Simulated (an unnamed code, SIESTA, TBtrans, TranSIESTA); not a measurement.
# Green-function transport: Zr chain with an S atom on top of one atom

Which level of theory is enough for the transmission of Zr chain with an S atom on top of one atom? The current runs along the third cell vector; the first and last atoms are layers of the leads.

Method: PBE, numerical atomic orbitals (DZP), PseudoDojo norm-conserving files converted to PSML; other levels are named step by step, in the first sound run; inputs show where later runs differ, in SIESTA 5.4.2, TranSIESTA 5.4.2, TBtrans 5.4.2 and the unnamed code.

## (1) Set-up

The cell holds 12 atoms: 11 Zr and 1 S. Cell: a = 9.000 Å, b = 9.000 Å, c = 28.600 Å, α = 90.0°, β = 90.0°, γ = 90.0°. Regions: left electrode layer, 3 atoms (3 Zr); scattering region, 6 atoms (5 Zr and 1 S); right electrode layer, 3 atoms (3 Zr). Vacuum lies along a and b. The structure's axis is c.

Structure file:

```xyz
12
Lattice="9.0000 0.0000 0.0000 0.0000 9.0000 0.0000 0.0000 0.0000 28.6000" Properties=species:S:1:pos:R:3
Zr    4.5000    4.5000    1.3000
Zr    4.5000    4.5000    3.9000
Zr    4.5000    4.5000    6.5000
Zr    4.5000    4.5000    9.1000
Zr    4.5000    4.5000   11.7000
Zr    4.5000    4.5000   14.3000
S     6.5875    4.5000   14.3000
Zr    4.5000    4.5000   16.9000
Zr    4.5000    4.5000   19.5000
Zr    4.5000    4.5000   22.1000
Zr    4.5000    4.5000   24.7000
Zr    4.5000    4.5000   27.3000
```

## (2) One principal layer of the lead

The half-infinite leads enter through self-energies, which come from the Hamiltonian of one bulk principal layer. This run also gives the lead's Fermi level, to which the junction is matched.

ELEC.fdf

```
SystemLabel ELEC
NumberOfAtoms 3
NumberOfSpecies 2
%block ChemicalSpeciesLabel
  1 40 Zr
  2 16 S
%endblock ChemicalSpeciesLabel
LatticeConstant 1.0 Ang
%block LatticeVectors
  9.000000 0.000000 0.000000
  0.000000 9.000000 0.000000
  0.000000 0.000000 7.800000
%endblock LatticeVectors
AtomicCoordinatesFormat Ang
%block AtomicCoordinatesAndAtomicSpecies
  4.500000 4.500000 1.300000 1
  4.500000 4.500000 3.900000 1
  4.500000 4.500000 6.500000 1
%endblock AtomicCoordinatesAndAtomicSpecies
XC.Functional GGA
XC.Authors PBE
PAO.BasisSize DZP
PAO.EnergyShift 0.01 Ry
PAO.SplitNorm 0.15
Mesh.Cutoff 300 Ry
ElectronicTemperature 300 K
Spin non-polarized
MaxSCFIterations 200
SCF.MustConverge true
SCF.DM.Tolerance 0.0001
SCF.H.Tolerance 0.001 eV
SCF.Mixer.Method Pulay
SCF.Mixer.Weight 0.1
SCF.Mixer.History 10
WriteMullikenPop 1
%block kgrid.MonkhorstPack
  1 0 0 0.0
  0 1 0 0.0
  0 0 40 0.0
%endblock kgrid.MonkhorstPack
Diag.ParallelOverK true
TS.HS.Save true
```

Started as:

```
$ OMP_NUM_THREADS=1 mpirun -n 2 siesta ELEC.fdf > dzp.lead.out
```

Output:

```text
[set-up: chosen lines alone; mixer, timer, moment and ruler lines and repeats of a warning are left out throughout]
                           *  WELCOME TO SIESTA  *
reinit: Reading from file ELEC.fdf
reinit: System Label: ELEC
Semicore shell(s) with  8 electrons included in the valence for Zr
%block PAO.Basis                 # Define Basis set
# WARNING: This information might be incomplete!
Zr                    5                    # Species label, number of l-shells
 n=4   0   1                         # n, l, Nzeta
   3.170
   1.000
 n=5   0   2                         # n, l, Nzeta
   7.890      5.955
   1.000      1.000
 n=4   1   1                         # n, l, Nzeta
   3.633
   1.000
 n=5   1   1                         # n, l, Nzeta
   7.890
   1.000
 n=4   2   2                         # n, l, Nzeta
   6.204      4.343
   1.000      1.000
S                     2                    # Species label, number of l-shells
 n=3   0   2                         # n, l, Nzeta
   4.449      3.085
   1.000      1.000
 n=3   1   2 P   1                   # n, l, Nzeta, Polarization, NzetaPol
   5.501      3.851
   1.000      1.000
%endblock PAO.Basis
siesta: System type = chain
initatomlists: Number of atoms, orbitals, and projectors:      3    57    54
redata: Spin configuration                          = none
redata: Mesh Cutoff                                 =   300.0000 Ry
redata: Max. number of SCF Iter                     =      200
Total number of electrons:    36.000000
siesta: k-grid: Number of k-points = 21
Attempting to read DM from file... Failed...
InitMesh: MESH = 96 x 96 x 90 = 829440
InitMesh: Mesh cutoff (required, used) =   300.000   314.456 Ry
[...]
iscf     Eharris(eV)        E_KS(eV)     FreeEng(eV)     dDmax    Ef(eV) dHmax(eV)
   scf:    1    -4108.007036    -4117.091171    -4117.099062  0.938818 -3.288448  2.152789
   scf:    2    -4117.348106    -4117.222335    -4117.230638  0.046753 -3.170708  1.726865
   scf:    3    -4117.767401    -4117.544252    -4117.561677  0.177931 -2.726717  0.687286
   scf:    4    -4117.620935    -4117.599211    -4117.631717  0.093844 -2.964942  0.639944
   scf:    5    -4117.580944    -4117.607865    -4117.646894  0.062829 -2.809660  0.234679
   scf:    6    -4117.603913    -4117.606695    -4117.646028  0.025778 -2.877001  0.216577
   scf:    7    -4117.634339    -4117.623918    -4117.659383  0.046415 -2.785850  0.037958
   scf:    8    -4117.623795    -4117.623875    -4117.658997  0.003507 -2.781719  0.049885
   scf:    9    -4117.623429    -4117.623730    -4117.659590  0.007317 -2.797832  0.008909
   scf:   10    -4117.623373    -4117.623557    -4117.659614  0.001993 -2.800805  0.006527
mix: Pulay -- inversion failed, > SVD [rank/size] 5 / 9
   scf:   11    -4117.623592    -4117.623575    -4117.659616  0.000318 -2.799973  0.003526
   scf:   12    -4117.623632    -4117.623603    -4117.659616  0.000521 -2.798735  0.000891
   scf:   13    -4117.623574    -4117.623589    -4117.659617  0.000154 -2.799069  0.000178
   scf:   14    -4117.623587    -4117.623588    -4117.659617  0.000020 -2.799041  0.000079
SCF Convergence by DM+H criterion
max |DM_out - DM_in|         :     0.0000197016
max |H_out - H_in|      (eV) :     0.0000788351
SCF cycle converged after 14 iterations
[...]
siesta: E_KS(eV) =            -4117.6236
[...]
Max    0.000000    constrained
[...]
siesta: Final energy (eV):
siesta:  Band Struct. =    -901.240893
siesta:       Kinetic =    1196.121835
siesta:       Hartree =    2708.369058
siesta:         Edftu =       0.000000
siesta:       Eso     =       0.000000
siesta:    Ext. field =       0.000000
siesta:         Exch. =    -756.075036
siesta:         Corr. =     -56.779935
siesta:     Bulk bias =       0.000000
siesta:   Exch.-corr. =    -812.854972
siesta:  Ion-electron =   -6843.706411
siesta:       Ion-ion =    -365.553098
siesta:       Ekinion =       0.000000
siesta: D3 dispersion =       0.000000
siesta:         Total =   -4117.623588
siesta:         Fermi =      -2.799041
[...]
WARNING: BASIS_ENTHALPY and BASIS_HARRIS_ENTHALPY files are deprecated. They will be removed in future releases.
[...]
Mulliken Atomic Populations:
Atom #   charge [q] valence [e]  Species
     1    -0.000000   12.000000  Zr
     2     0.000000   12.000000  Zr
     3     0.000000   12.000000  Zr
--------------------
 Total     0.000000
[...]
Job completed
Job completed
```

The job ended after 10 s (2 MPI ranks of Arm Neoverse V1, shared host; peak memory 0.47 GiB).

This step gave:

* free energy: -4117.6596 eV
* Fermi energy: -2.799 eV
* orbitals: 57
* largest coupling past the next principal layer: 0 eV

SIESTA lists orbital radii in bohr. The longest on the lead's atoms, 7.89 bohr, is 4.18 Å, so two such orbitals overlap up to 8.35 Å; the nearest atoms of layers two apart are 10.40 Å apart. The projectors of the pseudopotentials let the Hamiltonian reach a little farther than the overlap.

A principal layer may touch only the next one. The stored Hamiltonian has no element past the next layer.

## (3) Self-consistent junction, 0 V, case PBE, DZP

This step: PBE, numerical atomic orbitals (DZP), PseudoDojo norm-conserving files converted to PSML; open system by non-equilibrium Green functions (TranSIESTA 5.4.2).

The scattering region is made self-consistent with the leads attached; the density comes from a contour in the complex plane, and the charge is free to flow in or out.

DEV.fdf

```
SystemLabel DEV
NumberOfAtoms 12
NumberOfSpecies 2
%block ChemicalSpeciesLabel
  1 40 Zr
  2 16 S
%endblock ChemicalSpeciesLabel
LatticeConstant 1.0 Ang
%block LatticeVectors
  9.000000 0.000000 0.000000
  0.000000 9.000000 0.000000
  0.000000 0.000000 28.600000
%endblock LatticeVectors
AtomicCoordinatesFormat Ang
%block AtomicCoordinatesAndAtomicSpecies
  4.500000 4.500000 1.300000 1
  4.500000 4.500000 3.900000 1
  4.500000 4.500000 6.500000 1
  4.500000 4.500000 9.100000 1
  4.500000 4.500000 11.700000 1
  4.500000 4.500000 14.300000 1
  6.587500 4.500000 14.300000 2
  4.500000 4.500000 16.900000 1
  4.500000 4.500000 19.500000 1
  4.500000 4.500000 22.100000 1
  4.500000 4.500000 24.700000 1
  4.500000 4.500000 27.300000 1
%endblock AtomicCoordinatesAndAtomicSpecies
XC.Functional GGA
XC.Authors PBE
PAO.BasisSize DZP
PAO.EnergyShift 0.01 Ry
PAO.SplitNorm 0.15
Mesh.Cutoff 300 Ry
ElectronicTemperature 300 K
Spin non-polarized
MaxSCFIterations 200
SCF.MustConverge true
SCF.DM.Tolerance 0.002
SCF.H.Tolerance 0.03 eV
TS.SCF.DM.Tolerance 0.0001
TS.SCF.H.Tolerance 2.205e-04 Ry
SCF.Mixer.Method Pulay
SCF.Mixer.Weight 0.1
SCF.Mixer.History 10
WriteMullikenPop 1
%block kgrid.MonkhorstPack
  1 0 0 0.0
  0 1 0 0.0
  0 0 6 0.0
%endblock kgrid.MonkhorstPack
%block TS.Elecs
  Left
  Right
%endblock TS.Elecs
%block TS.Elec.Left
  HS ELEC.TSHS
  chemical-potential Left
  semi-inf-direction -A3
  electrode-position 1
  bulk true
  Eta 0.0001 eV
  Out-of-core true
  tbt.Out-of-core false
%endblock TS.Elec.Left
%block TS.Elec.Right
  HS ELEC.TSHS
  chemical-potential Right
  semi-inf-direction +A3
  electrode-position end -1
  bulk true
  Eta 0.0001 eV
  Out-of-core true
  tbt.Out-of-core false
%endblock TS.Elec.Right
%block TS.ChemPots
  Left
  Right
%endblock TS.ChemPots
%block TS.ChemPot.Left
  mu V/2
  contour.eq
    begin
      C-Left
      T-Left
    end
%endblock TS.ChemPot.Left
%block TS.Contour.C-Left
  part circle
  from -70.0 eV + V/2 to -10 kT + V/2
  points 40
  method g-legendre
%endblock TS.Contour.C-Left
%block TS.Contour.T-Left
  part tail
  from prev to inf
  points 10
  method g-fermi
%endblock TS.Contour.T-Left
%block TS.ChemPot.Right
  mu -V/2
  contour.eq
    begin
      C-Right
      T-Right
    end
%endblock TS.ChemPot.Right
%block TS.Contour.C-Right
  part circle
  from -70.0 eV - V/2 to -10 kT - V/2
  points 40
  method g-legendre
%endblock TS.Contour.C-Right
%block TS.Contour.T-Right
  part tail
  from prev to inf
  points 10
  method g-fermi
%endblock TS.Contour.T-Right
TS.Elecs.Neglect.Principal true
TS.Contours.Eq.Pole 2.5 eV
%block TS.Contours.nEq
  neq
%endblock TS.Contours.nEq
%block TS.Contour.nEq.neq
  part line
  from -|V|/2 - 5 kT to |V|/2 + 5 kT
  delta 0.02 eV
  method mid-rule
%endblock TS.Contour.nEq.neq
SaveElectrostaticPotential true
DM.UseSaveDM true
SolutionMethod transiesta
TS.Voltage 0 eV
TS.SCF.dQ.Converge false
TS.Contours.nEq.Eta 0.005 eV
```

Started as:

```
$ OMP_NUM_THREADS=1 mpirun -n 2 siesta DEV.fdf > dzp.scf0.out
```

Output:

```text
[set-up: chosen lines alone; mixer, timer, moment and ruler lines and repeats of a warning are left out throughout]
                           *  WELCOME TO SIESTA  *
reinit: Reading from file DEV.fdf
reinit: System Label: DEV
Semicore shell(s) with  8 electrons included in the valence for Zr
# WARNING: This information might be incomplete!
siesta: System type = slab
initatomlists: Number of atoms, orbitals, and projectors:     12   222   216
redata: Spin configuration                          = none
redata: Mesh Cutoff                                 =   300.0000 Ry
redata: Max. number of SCF Iter                     =      200
Total number of electrons:   138.000000
siesta: k-grid: Number of k-points = 4
ts: Voltage                                         =    0.0000 Volts
ts: Electronic temperature                          =  300.000000 K
ts: Solution method                                 =    BTD
ts:           >> Electrodes <<
ts: >> Left
ts:   Semi-infinite direction for electrode         = negative wrt. E3
ts:   Chemical shift                                =    0.000000 eV
ts:   Electronic temperature                        =  300.000000 K
ts:   Bulk H, S in electrode region                 =    T
ts: >> Right
ts:   Semi-infinite direction for electrode         = positive wrt. E3
ts:   Chemical shift                                =    0.000000 eV
ts:   Electronic temperature                        =  300.000000 K
ts:   Bulk H, S in electrode region                 =    T
ts:            >> Residual contour <<
ts:    Number of poles                              =   16
ts:          >> Equilibrium contour <<
 Left principal cell is perfect!
 Right principal cell is perfect!
Attempting to read DM, EDM from TSDE file... Failed...
Attempting to read DM from file... Failed...
transiesta: Initialization run using siesta
InitMesh: MESH = 96 x 96 x 300 = 2764800
InitMesh: Mesh cutoff (required, used) =   300.000   304.097 Ry
[...]
iscf     Eharris(eV)        E_KS(eV)     FreeEng(eV)     dDmax    Ef(eV) dHmax(eV)
   scf:    1   -15349.389244   -15393.486221   -15393.521114  1.355863 -3.346056 14.519237
   scf:    2   -15348.488496   -15384.982062   -15385.010539  0.287193 -2.960158 19.958117
   scf:    3   -15393.612697   -15398.046168   -15398.074658  0.152780 -3.192426  6.437476
   scf:    4   -15398.975708   -15398.569363   -15398.598703  0.049081 -3.100746  5.086374
   scf:    5   -15400.092192   -15399.507665   -15399.546661  0.088716 -2.949867  1.097889
   scf:    6   -15399.446931   -15399.661296   -15399.730112  0.061084 -2.894520  2.747902
   scf:    7   -15396.114006   -15398.936407   -15399.017308  0.061306 -2.995811  5.100453
   scf:    8   -15399.787181   -15400.004383   -15400.099045  0.073176 -2.980537  0.772677
   scf:    9   -15397.450465   -15399.233970   -15399.336310  0.050861 -3.025546  4.150987
   scf:   10   -15395.757783   -15399.140570   -15399.243260  0.126146 -3.007783  4.200161
   scf:   11   -15400.206095   -15399.935472   -15400.044933  0.053799 -3.031519  1.541955
   scf:   12   -15400.043051   -15400.013233   -15400.122846  0.013305 -3.030289  0.606762
   scf:   13   -15399.967960   -15400.003721   -15400.113605  0.011107 -3.034850  0.693224
   scf:   14   -15400.038583   -15400.028364   -15400.135358  0.011886 -3.026570  0.350512
   scf:   15   -15399.963668   -15400.017845   -15400.123480  0.013056 -3.019400  0.588649
   scf:   16   -15400.040391   -15400.032637   -15400.139023  0.005765 -3.017928  0.221735
   scf:   17   -15400.035934   -15400.034629   -15400.141019  0.002181 -3.016413  0.109095
   scf:   18   -15400.035842   -15400.035331   -15400.141524  0.001653 -3.014172  0.054021
   scf:   19   -15400.035510   -15400.035481   -15400.141658  0.001029 -3.013484  0.004903
SCF Convergence by DM+H criterion
max |DM_out - DM_in|         :     0.0010294162
max |H_out - H_in|      (eV) :     0.0049026139
SCF cycle converged after 19 iterations
[...]
*  WELCOME TO TRANSIESTA  *
[...]
transiesta: Charge distribution, target =    138.00000
Total charge                  [Q]  :    138.00000
Device                        [D]  :     65.06591
Left                          [E1] :    35.04301
Left                 / device [C1] :     0.93963
Right                         [E2] :    35.04292
Right                / device [C2] :     0.93963
Other                         [O]  :      0.96890
Excess charge                [dQ]  : -8.52651E-14
ts-q:         D        E1        C1        E2        C2         dQ
ts-q:    65.093    35.043     0.972    35.043     0.971  0.903E-01
[...]
iscf     Eharris(eV)        E_KS(eV)     FreeEng(eV)     dDmax    Ef(eV) dHmax(eV)
ts-scf:    1   -18636.804593   -18635.474336   -18635.474336  0.020566 -3.013484  0.323321
ts-q:    64.891    35.043     0.912    35.043     0.916 -0.226E+00
ts-scf:    2   -18629.045554   -18632.384435   -18632.384435  0.026492 -3.013484  1.227006
ts-q:    65.089    35.043     0.943    35.043     0.943  0.308E-01
ts-scf:    3   -18635.810131   -18634.124432   -18634.124432  0.019847 -3.013484  0.281592
ts-q:    65.069    35.043     0.949    35.043     0.947  0.200E-01
ts-scf:    4   -18634.484174   -18634.306136   -18634.306136  0.003321 -3.013484  0.052510
ts-q:    65.067    35.043     0.944    35.043     0.948  0.135E-01
ts-scf:    5   -18634.175078   -18634.241384   -18634.241384  0.002820 -3.013484  0.093451
ts-q:    65.065    35.043     0.945    35.043     0.945  0.858E-02
ts-scf:    6   -18634.159838   -18634.201169   -18634.201169  0.002096 -3.013484  0.014083
ts-q:    65.066    35.043     0.944    35.043     0.944  0.913E-02
ts-scf:    7   -18634.300104   -18634.250626   -18634.250626  0.002049 -3.013484  0.005039
ts-q:    65.066    35.043     0.944    35.043     0.944  0.866E-02
ts-scf:    8   -18634.305479   -18634.278079   -18634.278079  0.000680 -3.013484  0.004635
ts-q:    65.066    35.043     0.944    35.043     0.944  0.838E-02
ts-scf:    9   -18634.311940   -18634.295025   -18634.295025  0.000472 -3.013484  0.003004
ts-q:    65.066    35.043     0.943    35.043     0.944  0.828E-02
ts-scf:   10   -18634.293826   -18634.294431   -18634.294431  0.000201 -3.013484  0.002467
ts-q:    65.066    35.043     0.943    35.043     0.943  0.780E-02
ts-scf:   11   -18634.276428   -18634.285456   -18634.285456  0.000110 -3.013484  0.001252
ts-q:    65.066    35.043     0.943    35.043     0.944  0.806E-02
ts-scf:   12   -18634.289767   -18634.287597   -18634.287597  0.000039 -3.013484  0.000385
SCF Convergence by DM+H criterion
max |DM_out - DM_in|         :     0.0000387774
max |H_out - H_in|      (eV) :     0.0003847039
     Q(TS) - Q(dev)          :     0.0080631959
SCF cycle converged after 12 iterations
[...]
siesta: E_KS(eV) =           -15400.1882
[...]
Max    6.029010    constrained
[...]
Max    6.029010    constrained
[...]
transiesta: Charge distribution, target =    138.00000
Total charge                  [Q]  :    138.00806
Device                        [D]  :     65.06625
Left                          [E1] :    35.04301
Left                 / device [C1] :     0.94347
Right                         [E2] :    35.04292
Right                / device [C2] :     0.94351
Other                         [O]  :      0.96890
Excess charge                [dQ]  :  8.06320E-03
[...]
siesta: Final energy (eV):
siesta:  Band Struct. =   -3390.238416
siesta:       Kinetic =    4496.382773
siesta:       Hartree =   10347.914655
siesta:         Edftu =       0.000000
siesta:       Eso     =       0.000000
siesta:    Ext. field =       0.000000
siesta:         Exch. =   -2853.748572
siesta:         Corr. =    -216.254078
siesta:     Bulk bias =       0.000000
siesta:   Exch.-corr. =   -3070.002650
siesta:  Ion-electron =  -26037.713558
siesta:       Ion-ion =   -1136.769370
siesta:       Ekinion =       0.000000
siesta: D3 dispersion =       0.000000
siesta:         Total =  -15400.188150
ts:         E-dN  =       0.000000
ts:     Band Stru =   -1582.340114
ts:       Kinetic =    2114.460043
ts:      Ion-elec =  -26889.890275
ts:         Total =  -18634.287597
siesta:         Fermi =      -3.013484
siesta: Atomic forces (eV/Ang):
siesta:      1   -0.000988    0.000000   -0.406099
siesta:      2   -0.005174    0.000000    0.400343
siesta:      3   -0.005135   -0.000000   -0.344407
siesta:      4    0.031408    0.000000    0.573788
siesta:      5    0.450945    0.000000   -1.203449
siesta:      6   -6.029010   -0.000000    0.000004
siesta:      7    5.083268   -0.000000    0.000001
siesta:      8    0.450945   -0.000000    1.203445
siesta:      9    0.031403    0.000000   -0.573626
siesta:     10   -0.005130   -0.000000    0.344428
siesta:     11   -0.005175    0.000000   -0.400343
siesta:     12   -0.000987    0.000000    0.405914
siesta: ----------------------------------------
siesta:    Tot   -0.003631    0.000000   -0.000000
[...]
WARNING: BASIS_ENTHALPY and BASIS_HARRIS_ENTHALPY files are deprecated. They will be removed in future releases.
[...]
Mulliken Atomic Populations:
Atom #   charge [q] valence [e]  Species
     1    -0.000023   12.000023  Zr
     2     0.002591   11.997409  Zr
     3    -0.001769   12.001769  Zr
     4     0.024816   11.975184  Zr
     5     0.044148   11.955852  Zr
     6     0.047019   11.952981  Zr
     7    -0.194667    6.194667  S
     8     0.044146   11.955854  Zr
     9     0.024802   11.975198  Zr
    10    -0.001785   12.001785  Zr
    11     0.002647   11.997353  Zr
    12     0.000012   11.999988  Zr
--------------------
 Total    -0.008063
[...]
dhscf: Vacuum level (max, mean) =    0.301885   -0.198434 eV
[...]
Job completed
Job completed
```

Elapsed: 61 s, on 2 MPI ranks; peak memory 0.8 GiB.

This step gave:

| Item | Value |
| --- | --- |
| orbitals | 222 |
| excess charge of the open region | 0.00806 e |

The open region is not held to a fixed charge; it ends 0.0081 electron over neutrality, which is small. The largest force on an atom between the electrode layers and over 3 Å from them is 6.0 eV/Å, so this geometry lies far from its minimum at this level.

(Continued in part 2 of 4.)

[Logs are printed without paths, hosts, clocks, repeated set-up lines and the standing remarks that a program may print on its own settings, such as how far it seeks lower states.]

[Hosts, paths, dates, database ids (printed as entryN), source tags and the programs' standing remarks are cut or masked in the printed files.]

[The hand estimate by Mott's formula is printed only where it lies within 25 % of the full integral.]
